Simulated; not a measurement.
## Changed inputs in constrained RPA: Tl2MoBr6 (started from the K2PtCl6 type) (Fm-3m)

Wanted: the sensitivity and cost of U and J for Tl2MoBr6 (started from the K2PtCl6 type) (Fm-3m).

Calculated with an electronic-structure code; constrained RPA on LDA, plane waves, PAW.

Most raw output is cut from this account.

The structure was built from a prototype and need not be the compound's stable phase.

## 1. Starting point

Symmetry: Fm-3m, No. 225, cubic system. The conventional cell has a = 9.897 Å, b = 9.897 Å, c = 9.897 Å, α = 90.00°, β = 90.00°, γ = 90.00°. Tl has 12 Br at 3.50 Å nearest. Nearest to Mo lie 6 Br at 2.48 Å. Nearest to Br lie 1 Mo at 2.48 Å. Farther neighbours and most contacts between anions are not listed.

The structure was relaxed with LDA. The structure type comes from a generator and need not be one that this composition takes. The structure was generated from a model, not taken from a measurement. The runs that relaxed it are not among those shown. The program's search for lower electronic states was switched off, so nothing shows that the state found is the lowest. Spin-orbit coupling is left out unless a step names it. The default PAW set here is soft_2. Its files were made with PBE.

## 2. Base: Mo t2g, bands v1 to c2, 2×2×2 mesh, medium accuracy

Constrained RPA screens the interaction with every transition except those inside the target bands, which a later many-body model would treat itself.

input.yaml reads:

```yaml
crystal:
  lattice:
    - [0.0, 4.94866847, 4.94866847]
    - [4.94866847, 0.0, 4.94866847]
    - [4.94866847, 4.94866847, 0.0]
  atoms:
    - { symbol: Tl, position: [0.25, 0.25, 0.25] }
    - { symbol: Tl, position: [0.75, 0.75, 0.75] }
    - { symbol: Mo, position: [0.0, 0.0, 0.0] }
    - { symbol: Br, position: [0.2505093822, 0.2505093822, 0.7494906178] }
    - { symbol: Br, position: [0.7494906178, 0.7494906178, 0.2505093822] }
    - { symbol: Br, position: [0.2505093822, 0.7494906178, 0.2505093822] }
    - { symbol: Br, position: [0.7494906178, 0.2505093822, 0.7494906178] }
    - { symbol: Br, position: [0.7494906178, 0.2505093822, 0.2505093822] }
    - { symbol: Br, position: [0.2505093822, 0.7494906178, 0.7494906178] }
kpoints:
  mp_grid: { grid: [4, 4, 4] }
hamiltonian:
  xc: lda
scf:
  occupations: { method: gaussian, width: 0.08 }
  n_extra_bands: 19
  max_iter: 150
  lower_state_search: "off"
output:
  crpa:
    kmesh: [2, 2, 2]
    target_bands: [v1, c2]
    projections: [{ species: Mo, l: d, shell: 4, orbitals: [dxz, dyz, dxy] }]
  local_orbitals:
    kmesh: [4, 4, 4]
    orbitals: [{ species: Mo, l: d, shell: 4, orbitals: [dxz, dyz, dxy] }]
    window: { bands: [v1, c2] }
    seedname: lo
```

On the command line:

```console
$ dft run input.yaml --threads 4 --pin off --max-ram 14745MiB --backend cpu --events-out ev --progress --plain --runs-dir out
```

Run time: 27 s. Hardware: 4 threads of Arm Neoverse V1, shared host; peak memory 1.1 GiB; 1.7 min of CPU time.

This step gave:

```yaml
u: 1.923 eV
u_prime_inter_orbital: 1.419 eV
j: 0.2245 eV
bare_v: 9.971 eV
bare_j: 0.3306 eV
stated_bound_on_u: 0.004132 eV
u_over_bare_v: 0.1928
electrons_in_the_window: 2.000
head_of_the_constrained_inverse_dielectric_matrix: 0.1174
least_eigenvalue_of_the_projection_s_overlap: 0.5975
target_functions: 3
bands_in_the_sums: 86
r_m_s_miss_of_the_model_bands: 0.005116 eV
width_of_the_target_bands: 0.9728 eV
weight_of_the_projected_orbitals_in_the_window: 0.6908
```

On the Mo t2g shell, screening brings the on-site interaction from 10.0 eV down to U = 1.92 eV.

## 3. Changed: 4×4×4 mesh

Changes to input.yaml since step 2:

```diff
@@ -26,9 +26,4 @@
   crpa:
-    kmesh: [2, 2, 2]
+    kmesh: [4, 4, 4]
     target_bands: [v1, c2]
     projections: [{ species: Mo, l: d, shell: 4, orbitals: [dxz, dyz, dxy] }]
-  local_orbitals:
-    kmesh: [4, 4, 4]
-    orbitals: [{ species: Mo, l: d, shell: 4, orbitals: [dxz, dyz, dxy] }]
-    window: { bands: [v1, c2] }
-    seedname: lo
```

Elapsed: 2.9 min, on 4 threads; peak memory 1.6 GiB.

Numbers from this step:

```
U                                                 : 1.952 eV
U prime (inter-orbital)                           : 1.462 eV
J                                                 : 0.2194 eV
bare V                                            : 9.693 eV
bare J                                            : 0.3248 eV
stated bound on U                                 : 0.004275 eV
U over bare V                                     : 0.2014
electrons in the window                           : 2.000
head of the constrained inverse dielectric matrix : 0.1663
least eigenvalue of the projection's overlap      : 0.5975
target functions                                  : 3
bands in the sums                                 : 86
width of the target bands                         : 0.9728 eV
weight of the projected orbitals in the window    : 0.6908
```

On the Mo t2g shell, screening brings the on-site interaction from 9.7 eV down to U = 1.95 eV.

## 4. Changed: sums over states on smooth products

Changes to input.yaml since step 3:

```diff
@@ -26,4 +26,8 @@
   crpa:
-    kmesh: [4, 4, 4]
+    kmesh: [2, 2, 2]
     target_bands: [v1, c2]
     projections: [{ species: Mo, l: d, shell: 4, orbitals: [dxz, dyz, dxy] }]
+    accuracy: sum_over_states
+    pair_densities: pseudo
+    n_empty_bands: 82
+    ecut_chi: 136
```

The job ended after 7.7 s (4 threads; peak memory 0.71 GiB).

This variant gives U = 2.03 eV against 1.92 eV. It is a finite sum over empty states with no bound on its error and stays out of the table below.

## 5. Changed: sums over states

Changes to input.yaml since step 4:

```diff
@@ -30,4 +30,3 @@
     accuracy: sum_over_states
-    pair_densities: pseudo
-    n_empty_bands: 82
-    ecut_chi: 136
+    n_empty_bands: 164
+    ecut_chi: 70
```

Run time: 11 s. Hardware: 4 threads; peak memory 1.1 GiB; 42 s of CPU time.

This variant gives U = 1.97 eV against 1.92 eV. It is a finite sum over empty states with no bound on its error and stays out of the table below.

## 6. Changed: one k-point

Changes to input.yaml since step 5:

```diff
@@ -26,7 +26,4 @@
   crpa:
-    kmesh: [2, 2, 2]
+    kmesh: [1, 1, 1]
     target_bands: [v1, c2]
     projections: [{ species: Mo, l: d, shell: 4, orbitals: [dxz, dyz, dxy] }]
-    accuracy: sum_over_states
-    n_empty_bands: 164
-    ecut_chi: 70
```

It took 7.8 s on 4 threads; peak memory 0.84 GiB; 28 s of CPU time.

The run ended normally, though the input holds a fault or crude settings.

The fault put into this input: one k-point. It printed U = 1.89 eV, which is no property of the model meant.

## 7. Changed: potentials

Changes to input.yaml since step 6:

```diff
@@ -19,2 +19,3 @@
   xc: lda
+  pseudopotentials: { kind: paw, source: dft }
 scf:
@@ -26,3 +27,3 @@
   crpa:
-    kmesh: [1, 1, 1]
+    kmesh: [2, 2, 2]
     target_bands: [v1, c2]
```

The job ended after 2.2 min (4 threads; peak memory 2 GiB; 8.3 min of CPU time).

This step gave:

```
U                                                 : 1.924 eV
U prime (inter-orbital)                           : 1.421 eV
J                                                 : 0.2242 eV
bare V                                            : 9.972 eV
bare J                                            : 0.3304 eV
stated bound on U                                 : 0.002136 eV
U over bare V                                     : 0.1930
electrons in the window                           : 2.000
head of the constrained inverse dielectric matrix : 0.1176
least eigenvalue of the projection's overlap      : 0.6018
target functions                                  : 3
bands in the sums                                 : 162
width of the target bands                         : 0.9726 eV
weight of the projected orbitals in the window    : 0.6949
```

On the Mo t2g shell, screening brings the on-site interaction from 10.0 eV down to U = 1.92 eV.

## 8. Changed: volume +3 %

The cell differs from the one that the last finished run ended in (a 6.998 → 7.068 Å, b 6.998 → 7.068 Å, c 6.998 → 7.068 Å).

Changes to input.yaml since step 7:

```diff
@@ -2,5 +2,5 @@
   lattice:
-    - [0.0, 4.94866847, 4.94866847]
-    - [4.94866847, 0.0, 4.94866847]
-    - [4.94866847, 4.94866847, 0.0]
+    - [0.0, 4.9976683742, 4.9976683742]
+    - [4.9976683742, 0.0, 4.9976683742]
+    - [4.9976683742, 4.9976683742, 0.0]
   atoms:
@@ -19,3 +19,2 @@
   xc: lda
-  pseudopotentials: { kind: paw, source: dft }
 scf:
@@ -30 +29,6 @@
     projections: [{ species: Mo, l: d, shell: 4, orbitals: [dxz, dyz, dxy] }]
+  local_orbitals:
+    kmesh: [4, 4, 4]
+    orbitals: [{ species: Mo, l: d, shell: 4, orbitals: [dxz, dyz, dxy] }]
+    window: { bands: [v1, c2] }
+    seedname: lo
```

Run time: 31 s. Hardware: 4 threads; peak memory 1.2 GiB; 1.9 min of CPU time.

This step gave:

* U: 1.970 eV
* U prime (inter-orbital): 1.457 eV
* J: 0.2291 eV
* bare V: 10.08 eV
* bare J: 0.3375 eV
* stated bound on U: 0.004303 eV
* U over bare V: 0.1953
* electrons in the window: 2.000
* head of the constrained inverse dielectric matrix: 0.1230
* least eigenvalue of the projection's overlap: 0.6123
* target functions: 3
* bands in the sums: 86
* r.m.s. miss of the model bands: 0.004481 eV
* width of the target bands: 0.9036 eV
* weight of the projected orbitals in the window: 0.6979

On the Mo t2g shell, screening brings the on-site interaction from 10.1 eV down to U = 1.97 eV.

## 9. Side by side

Times are wall times on 4 threads of Arm Neoverse V1, shared host, good to a factor of about two.

| run | bare V (eV) | U (eV) | J (eV) | bound on U (eV) | width (eV) | time |
| --- | --- | --- | --- | --- | --- | --- |
| target window | 9.97 | 1.923 | 0.225 | 0.0041 | 0.97 | 27 s |
| 4×4×4 mesh | 9.69 | 1.952 | 0.219 | 0.0043 | 0.97 | 2.9 min |
| potentials | 9.97 | 1.924 | 0.224 | 0.0021 | 0.97 | 2.2 min |
| volume +3 % | 10.08 | 1.970 | 0.229 | 0.0043 | 0.90 | 31 s |

## 10. Outcome

```json
{"target window": "U 1.92 eV, J 0.22 eV", "4×4×4 mesh": "U 1.95 eV, J 0.22 eV", "potentials": "U 1.92 eV, J 0.22 eV", "volume +3 %": "U 1.97 eV, J 0.23 eV"}
```

4×4×4 mesh moves U by +0.03 eV at 6.4 times the time. Potentials moves U by +0.002 eV (within the solver's bounds, for the mean over orbitals) at 4.8 times the time. Volume +3 % moves U by +0.05 eV. The printed bound covers the solver alone, not the mesh. The parent state is non-magnetic and the interaction static (zero frequency); U depends on the window and the orbitals, so it belongs to this model alone. Spin-orbit coupling, which is strong for atoms this heavy, is left out. Coarse meshes can leave U off its limit, most where the target bands are metallic.

[Paths, hosts, dates, memory and timing lines, banners, echoed tables and standing remarks are left out of the program output.]

[Logs are printed without paths, hosts, clocks, repeated set-up lines and the standing remarks that a program may print on its own settings, such as how far it seeks lower states.]

[Runs of the session that timed out or met a known fault of the program may be left out.]

[Hosts, paths, dates, database ids (printed as entryN), source tags and the programs' standing remarks are cut or masked in the printed files.]
